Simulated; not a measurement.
## Nb(100) with 4 layers of random Nb-Au, 2x2: scattering by chemical disorder

Wanted: resistance against the alloy's length, first Nb(100) with 4 layers of random Nb-Au, 2x2.

Method: plane-wave DFT, PBE, PAW files; ballistic transport by layer matching (Landauer), zero bias; PAW set soft_1.

Report form: the programs' logs are mostly left out.

## 1. The structure

The cell holds 56 atoms: 44 Nb and 12 Au. Cell: a = 6.613 Å, b = 6.613 Å, c = 23.144 Å, α = 90.0°, β = 90.0°, γ = 90.0°. It derives from Nb. Regions: lead, 40 atoms (40 Nb); scattering region, 16 atoms (12 Au and 4 Nb). The structure is stacked along c, and the current runs across the ab planes.

## 2. With 4 alloy layers

In 4 layers a share of 0.75 of the sites is given to Au at random. The layers about the cell's end stay perfect and serve as the lead. Energies from -0.05 to 0.05 eV in steps of 0.05 eV are too few for the program's thermal sum, so it prints no conductance; for a metal the transmission near the Fermi level serves, at a fraction of the cost.

f

input.yaml reads:

```yaml
crystal:
  lattice:
    - [6.6126, 0.0, 0.0]
    - [0.0, 6.6126, 0.0]
    - [0.0, 0.0, 23.1441]
  atoms:
    - { symbol: Nb, position: [0.0, 0.0, 0.0357142857] }
    - { symbol: Nb, position: [0.0, 0.5, 0.0357142857] }
    - { symbol: Nb, position: [0.5, 0.0, 0.0357142857] }
    - { symbol: Nb, position: [0.5, 0.5, 0.0357142857] }
    - { symbol: Nb, position: [0.25, 0.25, 0.1071428571] }
    - { symbol: Nb, position: [0.25, 0.75, 0.1071428571] }
    - { symbol: Nb, position: [0.75, 0.25, 0.1071428571] }
    - { symbol: Nb, position: [0.75, 0.75, 0.1071428571] }
[... 44 atom lines left out ...]
    - { symbol: Nb, position: [0.25, 0.25, 0.9642857143] }
    - { symbol: Nb, position: [0.25, 0.75, 0.9642857143] }
    - { symbol: Nb, position: [0.75, 0.25, 0.9642857143] }
    - { symbol: Nb, position: [0.75, 0.75, 0.9642857143] }
kpoints:
  mp_grid: { grid: [4, 4, 1] }
hamiltonian:
  xc: pbe
  pseudopotentials: { kind: paw, paw: { folder: soft_1 } }
scf:
  occupations: { method: fermi_dirac, width: 0.1 }
output:
  transmission: { leads: [[0, 4]], kmesh: [8, 8], e_range: [-0.05, 0.05], de: 0.05 }
  write_potential: true
  write_density: true
  volumetric_format: npy
```

Launch:

```sh
dft run input.yaml --threads 4 --pin off --max-ram 15360MiB --backend cpu --events-out ev --progress --plain --runs-dir out
```

Elapsed: 10 min, on 4 threads of Arm Neoverse V2, shared host; peak memory 8.9 GiB.

Numbers from this step:

| Quantity | Value |
| --- | --- |
| free energy | -358118.1927 eV |
| energy at zero smearing | -358117.1923 eV |
| Fermi energy | 18.23 eV |
| cell area | 43.73 Å² |
| transmission per spin nearest the Fermi level | 3.075 |
| open channels per spin nearest the Fermi level | 10.86 |
| step of the lead's potential | 23.9 meV |

Per spin. Transmission, zone mean against energy, zero at the Fermi level:

```csv
energy (eV),"transmission, zone mean"
-0.0500,3.17
0.0000,3.07
0.0500,3.05
```

Per spin. Open channels, zone mean, lead against energy, zero at the Fermi level:

| energy (eV) | open channels, zone mean, lead |
| --- | --- |
| -0.0500 | 11.7 |
| 0.0000 | 10.9 |
| 0.0500 | 10.2 |

Transmission over k1 and k2. At 0.0000 eV from the Fermi level.

Ten even steps from '_' (1.00) to '@' (4.62):
```
____--++##**++--
..--**%%%%####++
==++%%##@@@@##**
==##%%@@@@@@%%##
==**##@@@@##%%++
..++####%%%%**--
__--++**##++--__
____..======..__
```
Columns: k1 (b1) from -0.5 to 0.375; rows upwards: k2 (b2) from -0.5 to 0.375.

Open channels over k1 and k2. At 0.0000 eV from the Fermi level.

Values, 8 rows by 8 columns:
```
 4.0  9.0  9.0 14.0 14.0 14.0  9.0  9.0
10.0  9.0 10.0 12.0 14.0 12.0 10.0  9.0
10.0 14.0 12.0 11.0 11.0 11.0 12.0 14.0
14.0 14.0 14.0 11.0 11.0 11.0 14.0 14.0
10.0 14.0 12.0 11.0 11.0 11.0 12.0 14.0
10.0  9.0 10.0 12.0 14.0 12.0 10.0  9.0
 4.0  9.0  9.0 14.0 14.0 14.0  9.0  9.0
 4.0  4.0 10.0 10.0 14.0 10.0 10.0  4.0
```
Columns: k1 (b1) from -0.5 to 0.375; rows upwards: k2 (b2) from -0.5 to 0.375.

Over the solved energies the transmission per spin lies between 3.05 and 3.17, out of 10.9 channels of the lead on average (up to 11.7).

## 3. With 8 alloy layers

In 8 layers a share of 0.75 of the sites is given to Au at random. A fresh draw is used; the growth of the resistance with length is what counts.

y

System of this step: Nb(100) with 8 layers of random Nb-Au, 2x2. The cell holds 72 atoms: 48 Nb and 24 Au. Its edges and angles: a = 6.613 Å, b = 6.613 Å, c = 29.757 Å, α = 90.0°, β = 90.0°, γ = 90.0°. It derives from Nb. Regions: lead, 40 atoms (40 Nb); scattering region, 32 atoms (8 Nb and 24 Au). The structure is stacked along c, and the current runs across the ab planes.

input.yaml reads:

```yaml
crystal:
  lattice:
    - [6.6126, 0.0, 0.0]
    - [0.0, 6.6126, 0.0]
    - [0.0, 0.0, 29.7567]
  atoms:
    - { symbol: Nb, position: [0.0, 0.0, 0.0277777778] }
    - { symbol: Nb, position: [0.0, 0.5, 0.0277777778] }
    - { symbol: Nb, position: [0.5, 0.0, 0.0277777778] }
    - { symbol: Nb, position: [0.5, 0.5, 0.0277777778] }
    - { symbol: Nb, position: [0.25, 0.25, 0.0833333333] }
    - { symbol: Nb, position: [0.25, 0.75, 0.0833333333] }
    - { symbol: Nb, position: [0.75, 0.25, 0.0833333333] }
    - { symbol: Nb, position: [0.75, 0.75, 0.0833333333] }
[... 60 atom lines left out ...]
    - { symbol: Nb, position: [0.25, 0.25, 0.9722222222] }
    - { symbol: Nb, position: [0.25, 0.75, 0.9722222222] }
    - { symbol: Nb, position: [0.75, 0.25, 0.9722222222] }
    - { symbol: Nb, position: [0.75, 0.75, 0.9722222222] }
kpoints:
  mp_grid: { grid: [4, 4, 1] }
hamiltonian:
  xc: pbe
  pseudopotentials: { kind: paw, paw: { folder: soft_1 } }
scf:
  occupations: { method: fermi_dirac, width: 0.1 }
output:
  transmission: { leads: [[0, 4]], kmesh: [8, 8], e_range: [-0.05, 0.05], de: 0.05 }
  write_potential: true
  write_density: true
  volumetric_format: npy
```

Wall time 29 min (4 threads); peak memory 9.4 GiB.

Numbers from this step:

| Quantity | Value |
| --- | --- |
| free energy | -534142.2945 eV |
| energy at zero smearing | -534141.0871 eV |
| Fermi energy | 18.40 eV |
| transmission per spin nearest the Fermi level | 1.760 |
| step of the lead's potential | 15.3 meV |

Per spin. Table of transmission, zone mean by energy, zero at the Fermi level:

| energy (eV) | transmission, zone mean |
| --- | --- |
| -0.0500 | 1.80 |
| 0.0000 | 1.76 |
| 0.0500 | 1.68 |

Over the solved energies the transmission per spin lies between 1.68 and 1.80, out of 11.0 channels of the lead on average (up to 11.7).

## 4. With 12 alloy layers

In 12 layers a share of 0.75 of the sites is given to Au at random. A fresh draw is used; the growth of the resistance with length is what counts.

c

System of this step: Nb(100) with 12 layers of random Nb-Au, 2x2. The cell holds 88 atoms: 52 Nb and 36 Au. Cell: a = 6.613 Å, b = 6.613 Å, c = 36.369 Å, α = 90.0°, β = 90.0°, γ = 90.0°. It derives from Nb. Regions: lead, 40 atoms (40 Nb); scattering region, 48 atoms (36 Au and 12 Nb). The structure is stacked along c, and the current runs across the ab planes.

input.yaml reads:

```yaml
crystal:
  lattice:
    - [6.6126, 0.0, 0.0]
    - [0.0, 6.6126, 0.0]
    - [0.0, 0.0, 36.3693]
  atoms:
    - { symbol: Nb, position: [0.0, 0.0, 0.0227272727] }
    - { symbol: Nb, position: [0.0, 0.5, 0.0227272727] }
    - { symbol: Nb, position: [0.5, 0.0, 0.0227272727] }
    - { symbol: Nb, position: [0.5, 0.5, 0.0227272727] }
    - { symbol: Nb, position: [0.25, 0.25, 0.0681818182] }
    - { symbol: Nb, position: [0.25, 0.75, 0.0681818182] }
    - { symbol: Nb, position: [0.75, 0.25, 0.0681818182] }
    - { symbol: Nb, position: [0.75, 0.75, 0.0681818182] }
[... 76 atom lines left out ...]
    - { symbol: Nb, position: [0.25, 0.25, 0.9772727273] }
    - { symbol: Nb, position: [0.25, 0.75, 0.9772727273] }
    - { symbol: Nb, position: [0.75, 0.25, 0.9772727273] }
    - { symbol: Nb, position: [0.75, 0.75, 0.9772727273] }
kpoints:
  mp_grid: { grid: [4, 4, 1] }
hamiltonian:
  xc: pbe
  pseudopotentials: { kind: paw, paw: { folder: soft_1 } }
scf:
  occupations: { method: fermi_dirac, width: 0.1 }
output:
  transmission: { leads: [[0, 4]], kmesh: [8, 8], e_range: [-0.05, 0.05], de: 0.05 }
  write_potential: true
  write_density: true
  volumetric_format: npy
```

It took 41 min on 4 threads; peak memory 10 GiB.

Numbers from this step:

| Quantity | Value |
| --- | --- |
| free energy | -710165.3486 eV |
| energy at zero smearing | -710163.8967 eV |
| Fermi energy | 18.54 eV |
| transmission per spin nearest the Fermi level | 1.443 |
| step of the lead's potential | 12.6 meV |

Per spin. The transmission, zone mean by energy, zero at the Fermi level:

```csv
energy (eV),"transmission, zone mean"
-0.0500,1.46
0.0000,1.44
0.0500,1.37
```

Over the solved energies the transmission per spin lies between 1.37 and 1.46, out of 11.0 channels of the lead on average (up to 11.7).

## 5. The fit

This step: plane-wave DFT, PBE, PAW files; ballistic transport by layer matching (Landauer), zero bias; residual resistivity from the slope of the area resistance, atoms on the host's lattice; PAW set soft_1.

This step gave:

| Quantity | Value |
| --- | --- |
| resistivity | 162.0 µΩ cm |
| intercept | 0.3481 fΩ m² |
| scatter about the fit | 0.1612 fΩ m² |

Resistance, by row:

```
run  length (Å)      T  channels N  RA (fΩ m²)
 n4       6.613  3.098       10.92       1.305
 n8       13.23  1.746       10.96       2.718
n12       19.84  1.424       10.96       3.447
```

Table of area resistance by length of the alloy:

```csv
length of the alloy (Å),area resistance (fΩ m²)
6.61,1.31
13.23,2.72
19.84,3.45
```

The area resistance goes from 1.3 to 3.4 fΩ m² between 6.6 and 19.8 Å, a slope of 162 µΩ cm.

By hand from the end points: (3.447 − 1.305) fΩ m² / (19.84 − 6.61) Å = 162 µΩ cm, since 1 fΩ m² per Å is 1000 µΩ cm.

## 6. Results

```json
{
 "resistivity from the slope": "162 µΩ cm",
 "area resistance over 6.61 Å": "1.31 fΩ m²",
 "area resistance over 13.2 Å": "2.72 fΩ m²",
 "area resistance over 19.8 Å": "3.45 fΩ m²"
}
```

**Reading.** The slope gives 162 µΩ cm. The points scatter by 0.16 fΩ m² about the line, with one random draw a length in a 2x2 cell, so the slope is a rough value. Read with a model of isotropic scattering on a spherical Fermi surface and the lead's 1.9×10¹⁵ S/m², this slope means a mean free path near 2.4 Å (a rough figure, since the alloy's own channel count differs); over these lengths the model's slope is within 3 % of its bulk resistivity, though a free path of a few ångströms strains the picture. The atoms sit on the host's lattice, so scattering by size misfit is left out. With 75 % of Au, whose own structure is another, this is a hypothetical phase. Spin-orbit coupling is left out, which matters for Au.

[Logs are printed without paths, hosts, clocks, repeated set-up lines and the standing remarks that a program may print on its own settings, such as how far it seeks lower states.]

[Hosts, paths, dates, database ids (printed as entryN), source tags and the programs' standing remarks are cut or masked in the printed files.]
